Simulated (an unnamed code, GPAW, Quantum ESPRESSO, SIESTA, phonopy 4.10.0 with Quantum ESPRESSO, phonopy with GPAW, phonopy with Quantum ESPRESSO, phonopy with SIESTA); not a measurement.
## CaPbS3 (Pm-3m): modes at Γ in several programs

Is this structure of CaPbS3 (Pm-3m) stable at the zone centre, and do the programs agree?

Program: Quantum ESPRESSO 7.5. Level of theory: DFT LDA, scalar-relativistic, plane waves, PseudoDojo norm-conserving pseudopotentials (first level). Results are calculated unless marked as measured.

The structure was built from a prototype and need not be the compound's stable phase.

## 1. Starting point

The structure is cubic, space group Pm-3m (No. 221). Conventional cell: a = 5.125 Å, b = 5.125 Å, c = 5.125 Å, α = 90.00°, β = 90.00°, γ = 90.00°. Nearest to Ca lie 12 S at 3.62 Å. Nearest to Pb lie 6 S at 2.56 Å. Nearest to S lie 2 Pb at 2.56 Å and 4 Ca at 3.62 Å. Farther neighbours and most contacts between anions are not listed.

## 2. A first look

A cheap run with smearing and empty bands tells whether the crystal has a gap, which sets the smearing width and the k meshes later on.

This step: DFT LDA, scalar-relativistic, plane waves, PAW; PAW set soft_1 (unnamed code).

Input file input.yaml:

```yaml
crystal:
  lattice:
    - [5.1254, 0.0, 0.0]
    - [0.0, 5.1254, 0.0]
    - [0.0, 0.0, 5.1254]
  atoms:
    - { symbol: Ca, position: [0.0, 0.0, 0.0] }
    - { symbol: Pb, position: [0.5, 0.5, 0.5] }
    - { symbol: S, position: [0.5, 0.5, 0.0] }
    - { symbol: S, position: [0.5, 0.0, 0.5] }
    - { symbol: S, position: [0.0, 0.5, 0.5] }
kpoints:
  mp_grid: { grid: [4, 4, 4] }
hamiltonian:
  xc: lda
  pseudopotentials: { kind: paw, paw: { folder: soft_1 }, xc_functional: pbe }
scf:
  occupations: { method: gaussian, width: 0.1 }
output:
  forces: true
  stress: true
  eigenvalues: true
```

Command:

```sh
$ dft run input.yaml --threads 4 --pin off --max-ram 9216MiB --backend cpu --events-out ev --progress --plain --runs-dir out
```

Numbers of over 12 decimals in the logs are rounded to 6 here.

The log of the run:

```text
Engine: dft, x86_64-unknown-linux-gnu
Pseudopotentials: kind: paw
Pseudopotential: Ca, paw, valence charge 10, recommended cutoff 420 eV (normal), soft_1/Ca.paw
Pseudopotential: Pb, paw, valence charge 14, recommended cutoff 420 eV (normal), soft_1/Pb.paw
Pseudopotential: S, paw, valence charge 6, recommended cutoff 420 eV (normal), soft_1/S.paw
Functional definition: SPW92
  exchange = slater_x
  correlation = pw_c
Crystal: 5 atoms, lattice volume = 134.643 Å³
Basis set: ecut = 420 eV, 2601 PW (Γ)
Bands: 26, of which v1, the nominal top of the filled ones, is band 21 counted from 1 (20 counted from 0)
Symmetry: 48 space group operations
Space group: Pm-3m (ITA 221), of the structure as read, at distance tolerance 5.1e-5 Å
k-points: 10 of 64
Non-local potential: Ca, projectors of the file, l = 0: 3, l = 1: 2, l = 2: 2
Non-local potential: Pb, projectors of the file, l = 0: 2, l = 1: 2, l = 2: 2, l = 3: 1
[...]
--- Forces (eV/Å), atoms counted from 1 ---
  atom   1  Ca    -0.00000000    -0.00000000    -0.00000000
  atom   2  Pb     0.00000000    -0.00000000     0.00000000
  atom   3  S      0.00000000     0.00000000     0.00000000
  atom   4  S      0.00000000    -0.00000000    -0.00000000
  atom   5  S      0.00000000     0.00000000    -0.00000000
  max |Σ_I F_I| component: 4.06e-29 eV/Å
--- Stress (GPa, compression-positive) ---
       -2.115390       0.000000      -0.000000
        0.000000      -2.115390       0.000000
        0.000000       0.000000      -2.115390
  P = ⅓ Tr σ = -2.1154 GPa (-21.154 kbar)
--- Band table (eV; the first three rows and the last of 10) ---
  k-point 0: bands = [... 17 lower, 4.5803, 4.5803, 4.6579, 4.6579, 4.6579, 7.2207, 8.0167, 8.0167, ... 1 higher]
  k-point 1: bands = [... 17 lower, 4.3316, 4.3316, 4.5891, 4.5891, 4.7511, 8.2124, 8.2998, 8.4406, ... 1 higher]
  k-point 2: bands = [... 17 lower, 4.0681, 4.0681, 4.5436, 4.5436, 6.7254, 8.3511, 8.5018, 8.9442, ... 1 higher]
  k-point 9: bands = [... 17 lower, 5.1107, 5.6486, 5.6486, 5.6486, 7.5511, 8.2042, 8.2042, 8.2042, ... 1 higher]
[key lines of the parts left out:]
SCF converged after 9 iterations
Free energy (F): -15987.159896 eV
Fermi energy:    5.190787 eV
```

It took 6.4 s on 4 threads of AMD EPYC 9R14 (Zen 4), shared host; peak memory 0.51 GiB; 3.4 s of CPU time.

Numbers from this step:

| Property | Result |
| --- | --- |
| pressure | -2.115 GPa |
| volume per atom | 26.93 Å³ |
| gap on the k-mesh | 0 eV |

No gap opens on this mesh, so smearing is kept; the start stands at -2.1 GPa.

## 3. The level's own cell, Quantum ESPRESSO LDA

A level has its own equilibrium cell, which is sought here; levels that aren't relaxed below take the first one's cell. Plane waves with PseudoDojo NC potentials: the basis doesn't move with the atoms and converges with the cutoff.

This step: DFT LDA, scalar-relativistic, plane waves, PseudoDojo norm-conserving pseudopotentials (Quantum ESPRESSO 7.5).

Input file relax.py:

```python
import os
import numpy as np
from ase.io import read, write
from ase.calculators.espresso import Espresso, EspressoProfile
from ase.constraints import FixSymmetry
from ase.optimize import BFGS
from ase.filters import FrechetCellFilter

def calculator(label):
    return Espresso(profile=EspressoProfile(command='mpirun -n 4 pw.x -nk 4', pseudo_dir=os.path.abspath('pseudo')), directory=label,
                    pseudopotentials={'Ca': 'Ca.upf', 'Pb': 'Pb.upf', 'S': 'S.upf'}, kpts=(8, 8, 8),
                    input_data=dict(ecutwfc=75.0, ecutrho=300.0, occupations='smearing', smearing='fd', degauss=0.00735, conv_thr=1e-10,
                                    mixing_beta=0.7, electron_maxstep=200, tprnfor=True, tstress=True))

atoms = read('POSCAR')
atoms.set_constraint(FixSymmetry(atoms, symprec=1e-3))
atoms.calc = calculator('relax')
opt = BFGS(FrechetCellFilter(atoms), trajectory='relax.traj')
if not opt.run(fmax=0.002, steps=80):
    raise RuntimeError('relaxation not converged')
print('cell', atoms.cell.cellpar().round(4), 'volume per atom', round(atoms.get_volume() / len(atoms), 4))
```

Input file POSCAR:

```
Ca Pb S 
 1.0000000000000000
     5.1254000000000000    0.0000000000000000    0.0000000000000000
     0.0000000000000000    5.1254000000000000    0.0000000000000000
     0.0000000000000000    0.0000000000000000    5.1254000000000000
 Ca  Pb  S  
   1   1   3
Direct
  0.0000000000000000  0.0000000000000000  0.0000000000000000
  0.4999999999999999  0.4999999999999999  0.4999999999999999
  0.4999999999999999  0.4999999999999999  0.0000000000000000
  0.4999999999999999  0.0000000000000000  0.4999999999999999
  0.0000000000000000  0.4999999999999999  0.4999999999999999
```

Command:

```sh
$ python relax.py
```

The log of the run:

```text
[clock times left out]
Step          Energy          fmax
BFGS:    0    -3868.867450        0.379499
BFGS:    1    -3868.873395        0.352119
BFGS:    2    -3868.908546        0.022358
BFGS:    3    -3868.908682        0.001185
cell [ 5.0532  5.0532  5.0532 90.     90.     90.    ] volume per atom 25.8058
```

The steps of the relaxation:

```
step  energy less that of the first step (eV)  volume (Å³)
   1                                   0.0000       134.64
   2                                  -0.0059       134.21
   3                                  -0.0411       128.71
   4                                  -0.0412       129.03
```

```
conventional cell, symmetrised  before  after  change
                         a (Å)   5.125  5.053  -1.4 %
                         b (Å)   5.125  5.053  -1.4 %
                         c (Å)   5.125  5.053  -1.4 %
              volume (Å³/atom)   26.93  25.81  -4.2 %
```

Final coordinates:

```cif
data_structure
_symmetry_space_group_name_H-M 'P 1'
_symmetry_Int_Tables_number 1
_cell_length_a 5.0532
_cell_length_b 5.0532
_cell_length_c 5.0532
_cell_angle_alpha 90.000
_cell_angle_beta 90.000
_cell_angle_gamma 90.000
_cell_volume 129.03
loop_
_atom_site_label
_atom_site_type_symbol
_atom_site_fract_x
_atom_site_fract_y
_atom_site_fract_z
_atom_site_occupancy
Ca1 Ca 0.00000 0.00000 0.00000 1
Pb2 Pb 0.50000 0.50000 0.50000 1
S3 S 0.50000 0.50000 0.00000 1
S4 S 0.50000 0.00000 0.50000 1
S5 S 0.00000 0.50000 0.50000 1
```

Worked out from the results:

| Property | Result |
| --- | --- |
| volume per atom | 25.81 Å³ |

The cutoff is raised for this step, since the stress converges more slowly than the forces and a low one would shrink the cell.

## 4. Displaced cells, Quantum ESPRESSO LDA (own cell)

At the zone centre all cells move alike, so single atoms of the unit cell are moved, by 0.01 Å along the few directions that symmetry leaves unlike.

Input file forces.py:

```python
import os
import numpy as np
from ase.io import read, write
from ase.calculators.espresso import Espresso, EspressoProfile
from glob import glob

def calculator(label):
    return Espresso(profile=EspressoProfile(command='mpirun -n 4 pw.x -nk 4', pseudo_dir=os.path.abspath('pseudo')), directory=label,
                    pseudopotentials={'Ca': 'Ca.upf', 'Pb': 'Pb.upf', 'S': 'S.upf'}, kpts=(8, 8, 8),
                    input_data=dict(ecutwfc=60.0, ecutrho=240.0, occupations='smearing', smearing='fd', degauss=0.00735, conv_thr=1e-10,
                                    mixing_beta=0.7, electron_maxstep=200, tprnfor=True, tstress=False))

forces = []
for name in sorted(glob('POSCAR-*')):
    atoms = read(name, format='vasp')
    atoms.calc = calculator(name.replace('POSCAR', 'disp'))
    forces.append(atoms.get_forces())
    print(name, 'energy', round(atoms.get_potential_energy(), 6), 'eV  largest force', round(float(abs(forces[-1]).max()), 5), 'eV/A', flush=True)
np.save('forces.npy', np.array(forces))
```

Input file POSCAR:

```
Ca Pb S 
 1.0000000000000000
     5.0531538000000005    0.0000000000000000    0.0000000000000000
     0.0000000000000000    5.0531538000000005    0.0000000000000000
     0.0000000000000000    0.0000000000000000    5.0531538000000005
 Ca  Pb  S  
   1   1   3
Direct
  0.0000000000000000  0.0000000000000000  0.0000000000000000
  0.5000000000000000  0.5000000000000000  0.5000000000000000
  0.5000000000000000  0.5000000000000000  0.0000000000000000
  0.5000000000000000  0.0000000000000000  0.5000000000000000
  0.0000000000000000  0.5000000000000000  0.5000000000000000
```

Input file displace.py:

```python
import phonopy
from phonopy.interface.calculator import read_crystal_structure, write_supercells_with_displacements

cell, info = read_crystal_structure('POSCAR', interface_mode='vasp')
ph = phonopy.Phonopy(cell, supercell_matrix=[1, 1, 1], primitive_matrix='P')
ph.generate_displacements(distance=0.01)
write_supercells_with_displacements('vasp', ph.supercell, ph.supercells_with_displacements)
ph.save('phonopy_disp.yaml')
print(len(ph.supercells_with_displacements), 'displaced supercells of', len(ph.supercell), 'atoms')
```

Command:

```sh
$ python displace.py
$ python forces.py
```

The log of the run:

```text
POSCAR-001 energy -3868.905061 eV  largest force 0.01684 eV/A
POSCAR-002 energy -3868.904563 eV  largest force 0.10671 eV/A
POSCAR-003 energy -3868.904663 eV  largest force 0.09844 eV/A
```

The largest force components lie between 0.017 and 0.11 eV/Å.

## 5. From forces to phonons, Quantum ESPRESSO LDA (own cell)

Forces over shifts give the constants, symmetry fills in the rest, and the drift of the forces is removed so that the acoustic modes vanish at Γ.

Input file phonons.py:

```python
import numpy as np
import phonopy

ph = phonopy.load('phonopy_disp.yaml', produce_fc=False, is_nac=False)
f = np.load('forces.npy')
ph.forces = f - f.mean(axis=1, keepdims=True)
ph.produce_force_constants()
ph.symmetrize_force_constants()
ph.run_qpoints([[0, 0, 0]])
print('THz', np.round(ph.qpoints.frequencies[0], 3))
ph.set_irreps([0, 0, 0], degeneracy_tolerance=0.05)
ph.show_irreps()
```

Command:

```sh
$ python phonons.py
```

The log of the run:

```text
THz [-4.605 -4.605 -4.605 -3.533 -3.533 -3.533 -0.     0.     0.     0.921
  0.921  0.921 10.869 10.869 10.869]

-------------------------------
  Irreducible representations
-------------------------------
q-point: [0. 0. 0.]
Point group: m-3m
Point group at q-point: m-3m

Original rotation matrices:

     1         2         3         4         5         6
 --------  --------  --------  --------  --------  --------
  1  0  0  -1  0  0   0 -1  0   0  1  0  -1  0  0   1  0  0
  0  1  0   0 -1  0   1  0  0  -1  0  0   0 -1  0   0  1  0
  0  0  1   0  0 -1   0  0  1   0  0 -1   0  0  1   0  0 -1

     7         8         9        10        11        12
 --------  --------  --------  --------  --------  --------
  0  1  0   0 -1  0   1  0  0  -1  0  0   0 -1  0   0  1  0
 -1  0  0   1  0  0   0 -1  0   0  1  0  -1  0  0   1  0  0
  0  0  1   0  0 -1   0  0 -1   0  0  1   0  0 -1   0  0  1

    13        14        15        16        17        18
 --------  --------  --------  --------  --------  --------
 -1  0  0   1  0  0   0  1  0   0 -1  0   0  0  1   0  0 -1
  0  1  0   0 -1  0   1  0  0  -1  0  0   1  0  0  -1  0  0
  0  0 -1   0  0  1   0  0 -1   0  0  1   0  1  0   0 -1  0

    19        20        21        22        23        24
 --------  --------  --------  --------  --------  --------
  0  0  1   0  0 -1   0  0  1   0  0 -1   0  0  1   0  0 -1
  0 -1  0   0  1  0  -1  0  0   1  0  0   0  1  0   0 -1  0
  1  0  0  -1  0  0   0 -1  0   0  1  0  -1  0  0   1  0  0

    25        26        27        28        29        30
 --------  --------  --------  --------  --------  --------
  0  0 -1   0  0  1   0  0 -1   0  0  1   0  0 -1   0  0  1
  1  0  0  -1  0  0   0 -1  0   0  1  0  -1  0  0   1  0  0
  0 -1  0   0  1  0  -1  0  0   1  0  0   0  1  0   0 -1  0

    31        32        33        34        35        36
 --------  --------  --------  --------  --------  --------
  0  0 -1   0  0  1   0  1  0   0 -1  0   1  0  0  -1  0  0
[...]
37        38        39        40        41        42
 --------  --------  --------  --------  --------  --------
[...]
43        44        45        46        47        48
 --------  --------  --------  --------  --------  --------
[...]
Transformation matrix:

 1.000  0.000  0.000
 0.000  1.000  0.000
 0.000  0.000  1.000

Rotation matrices after transformation matrix:

     E         i        C4        S4       C4^2       sgh
 --------  --------  --------  --------  --------  --------
[...]
C4        S4       C4^2       sgh       C2        sgd
 --------  --------  --------  --------  --------  --------
[...]
C4^2       sgh       C2        sgd       C3        S6
 --------  --------  --------  --------  --------  --------
[...]
C2        sgd       C3        S6        C4        S4
 --------  --------  --------  --------  --------  --------
[...]
C3        S6        C2        sgd       C3        S6
 --------  --------  --------  --------  --------  --------
[...]
C4        S4        C3        S6        C4        S4
 --------  --------  --------  --------  --------  --------
[...]
0  1  0   0 -1  0   0  0  1   0  0 -1   0  0  1   0  0 -1
  1  0  0  -1  0  0   1  0  0  -1  0  0   0 -1  0   0  1  0

    C3        S6        C2        sgd       C3        S6
 --------  --------  --------  --------  --------  --------
  0 -1  0   0  1  0  -1  0  0   1  0  0   0 -1  0   0  1  0
  0  0  1   0  0 -1   0  0  1   0  0 -1   0  0 -1   0  0  1
 -1  0  0   1  0  0   0  1  0   0 -1  0   1  0  0  -1  0  0

    C2        sgd       C3        S6        C4        S4
 --------  --------  --------  --------  --------  --------
 -1  0  0   1  0  0   0  1  0   0 -1  0   1  0  0  -1  0  0
  0  0 -1   0  0  1   0  0 -1   0  0  1   0  0 -1   0  0  1
  0 -1  0   0  1  0  -1  0  0   1  0  0   0  1  0   0 -1  0

Character table:

  1 (  -4.605): T1u
    ( 3,   0.0) ( 3, 180.0) ( 1,   0.0) ( 1, 180.0) ( 1, 180.0) ( 1,   0.0)
    ( 1,   0.0) ( 1, 180.0) ( 1, 180.0) ( 1,   0.0) ( 1, 180.0) ( 1,   0.0)
    ( 1, 180.0) ( 1,   0.0) ( 1, 180.0) ( 1,   0.0) ( 0,   0.0) ( 0,   0.0)
    ( 1, 180.0) ( 1,   0.0) ( 0,   0.0) ( 0,   0.0) ( 1,   0.0) ( 1, 180.0)
    ( 0,   0.0) ( 0,   0.0) ( 1, 180.0) ( 1,   0.0) ( 0,   0.0) ( 0,   0.0)
    ( 1,   0.0) ( 1, 180.0) ( 0,   0.0) ( 0,   0.0) ( 1,   0.0) ( 1, 180.0)
    ( 0,   0.0) ( 0,   0.0) ( 1, 180.0) ( 1,   0.0) ( 0,   0.0) ( 0,   0.0)
    ( 1, 180.0) ( 1,   0.0) ( 0,   0.0) ( 0,   0.0) ( 1,   0.0) ( 1, 180.0)

  4 (  -3.533): T2u
    ( 3,   0.0) ( 3, 180.0) ( 1, 180.0) ( 1,   0.0) ( 1, 180.0) ( 1,   0.0)
    ( 1, 180.0) ( 1,   0.0) ( 1, 180.0) ( 1,   0.0) ( 1,   0.0) ( 1, 180.0)
    ( 1, 180.0) ( 1,   0.0) ( 1,   0.0) ( 1, 180.0) ( 0,   0.0) ( 0,   0.0)
    ( 1,   0.0) ( 1, 180.0) ( 0,   0.0) ( 0,   0.0) ( 1, 180.0) ( 1,   0.0)
    ( 0,   0.0) ( 0,   0.0) ( 1,   0.0) ( 1, 180.0) ( 0,   0.0) ( 0,   0.0)
    ( 1, 180.0) ( 1,   0.0) ( 0,   0.0) ( 0,   0.0) ( 1, 180.0) ( 1,   0.0)
    ( 0,   0.0) ( 0,   0.0) ( 1,   0.0) ( 1, 180.0) ( 0,   0.0) ( 0,   0.0)
    ( 1,   0.0) ( 1, 180.0) ( 0,   0.0) ( 0,   0.0) ( 1, 180.0) ( 1,   0.0)

  7 (  -0.000): T1u
[...]
10 (   0.921): T1u
[...]
13 (  10.869): T1u
    ( 3,   0.0) ( 3, 180.0) ( 1,   0.0) ( 1, 180.0) ( 1, 180.0) ( 1,   0.0)
    ( 1,   0.0) ( 1, 180.0) ( 1, 180.0) ( 1,   0.0) ( 1, 180.0) ( 1,   0.0)
    ( 1, 180.0) ( 1,   0.0) ( 1, 180.0) ( 1,   0.0) ( 0,   0.0) ( 0,   0.0)
    ( 1, 180.0) ( 1,   0.0) ( 0,   0.0) ( 0,   0.0) ( 1,   0.0) ( 1, 180.0)
    ( 0,   0.0) ( 0,   0.0) ( 1, 180.0) ( 1,   0.0) ( 0,   0.0) ( 0,   0.0)
    ( 1,   0.0) ( 1, 180.0) ( 0,   0.0) ( 0,   0.0) ( 1,   0.0) ( 1, 180.0)
    ( 0,   0.0) ( 0,   0.0) ( 1, 180.0) ( 1,   0.0) ( 0,   0.0) ( 0,   0.0)
    ( 1, 180.0) ( 1,   0.0) ( 0,   0.0) ( 0,   0.0) ( 1,   0.0) ( 1, 180.0)
```

Numbers from this step:

- highest optical zone-centre mode (no LO-TO term): 362.6 cm⁻¹
- lowest optical zone-centre mode: -153.6 cm⁻¹

No LO-TO term; unit eigenvectors of the mass-weighted matrix. Modes at Γ, with each element's share of the kinetic energy (negative means imaginary):

```
mode  frequency (cm⁻¹)  symmetry  Ca %  Pb %  S %
   1            -153.6       T1u    50     1   49
   2            -153.6       T1u    50     1   49
   3            -153.6       T1u    50     1   49
   4            -117.8       T2u     0     0  100
   5            -117.8       T2u     0     0  100
   6            -117.8       T2u     0     0  100
   7               0.0       T1u    12    60   28
   8               0.0       T1u    12    60   28
   9               0.0       T1u    12    60   28
  10              30.7       T1u    38    31   31
  11              30.7       T1u    38    31   31
  12              30.7       T1u    38    31   31
  13             362.6       T1u     0     8   92
  14             362.6       T1u     0     8   92
  15             362.6       T1u     0     8   92
```

Displacements in mode 1 (-153.6 cm⁻¹), the largest set to 1:
```
Ca1  1.00  0.09  0.17
Pb2  0.06  0.01  0.01
S3  -0.78 -0.07 -0.01
S4  -0.78 -0.01 -0.13
S5  -0.08 -0.07 -0.13
```

Displacements in mode 14 (362.6 cm⁻¹), the largest set to 1:
```
Ca1 -0.02  0.00  0.00
Pb2 -0.12  0.00  0.00
S3  -0.10  0.00  0.00
S4  -0.10  0.00  0.00
S5   1.00  0.00  0.00
```

The lowest optical mode at Γ is imaginary, 154i cm⁻¹.

## 6. Displaced cells, SIESTA LDA SZP

Strictly confined atomic orbitals (SZP) keep the basis small; forces then carry an error of the basis and a ripple from the real-space grid.

This step: DFT LDA, numerical atomic orbitals (SZP), PseudoDojo norm-conserving pseudopotentials converted to PSML (SIESTA 5.4.2).

Input file forces.py:

```python
import os
import numpy as np
from ase.io import read, write
from ase.units import Rydberg
from ase.calculators.siesta import Siesta
from ase.calculators.siesta.parameters import Species
from glob import glob

def calculator(label):
    return Siesta(label='siesta', directory=label, command='mpirun -n 4 siesta < PREFIX.fdf > PREFIX.out', xc='PW92', basis_set='SZP',
                  energy_shift=0.02 * Rydberg, mesh_cutoff=800 * Rydberg, spin='non-polarized', pseudo_path=os.path.abspath('pseudo'), symlink_pseudos=True,
                  species=[Species(symbol=e, basis_set='SZP', pseudopotential=e + '.psml') for e in ['Ca', 'Pb', 'S']],
                  fdf_arguments={'kgrid.MonkhorstPack': ['8 0 0 0.0', '0 8 0 0.0', '0 0 8 0.0'], 'SCF.DM.Tolerance': 1e-6, 'MaxSCFIterations': 200, 'SCF.MustConverge': True,
                                 'ElectronicTemperature': '0.1 eV', 'SCF.Mixer.Weight': 0.2, 'SCF.Mixer.History': 8, 'Diag.ParallelOverK': True,
                                 'Grid.CellSampling': ['0.5 0.5 0.0', '0.5 0.0 0.5', '0.0 0.5 0.5']})

forces = []
for name in sorted(glob('POSCAR-*')):
    atoms = read(name, format='vasp')
    atoms.calc = calculator(name.replace('POSCAR', 'disp'))
    forces.append(atoms.get_forces())
    print(name, 'energy', round(atoms.get_potential_energy(), 6), 'eV  largest force', round(float(abs(forces[-1]).max()), 5), 'eV/A', flush=True)
np.save('forces.npy', np.array(forces))
```

POSCAR is that of step 4.

displace.py is that of step 4.

Command:

```sh
$ python displace.py
$ python forces.py
```

The log of the run:

```text
POSCAR-001 energy -3861.71069 eV  largest force 0.00775 eV/A
POSCAR-002 energy -3861.710201 eV  largest force 0.12935 eV/A
POSCAR-003 energy -3861.710289 eV  largest force 0.11442 eV/A
```

Worked out from the results:

```yaml
net_force_left_over_by_displaced_cell: 3.90e-4, 1.60e-4, 7.00e-4 eV/Å
```

The largest force components lie between 0.0077 and 0.13 eV/Å.

[end of part 1 of 2]

[Host names and launcher messages were left out of these logs when they were recorded.]

[Logs are printed without paths, hosts, clocks, repeated set-up lines and the standing remarks that a program may print on its own settings, such as how far it seeks lower states.]

[Hosts, paths, dates, database ids (printed as entryN), source tags and the programs' standing remarks are cut or masked in the printed files.]
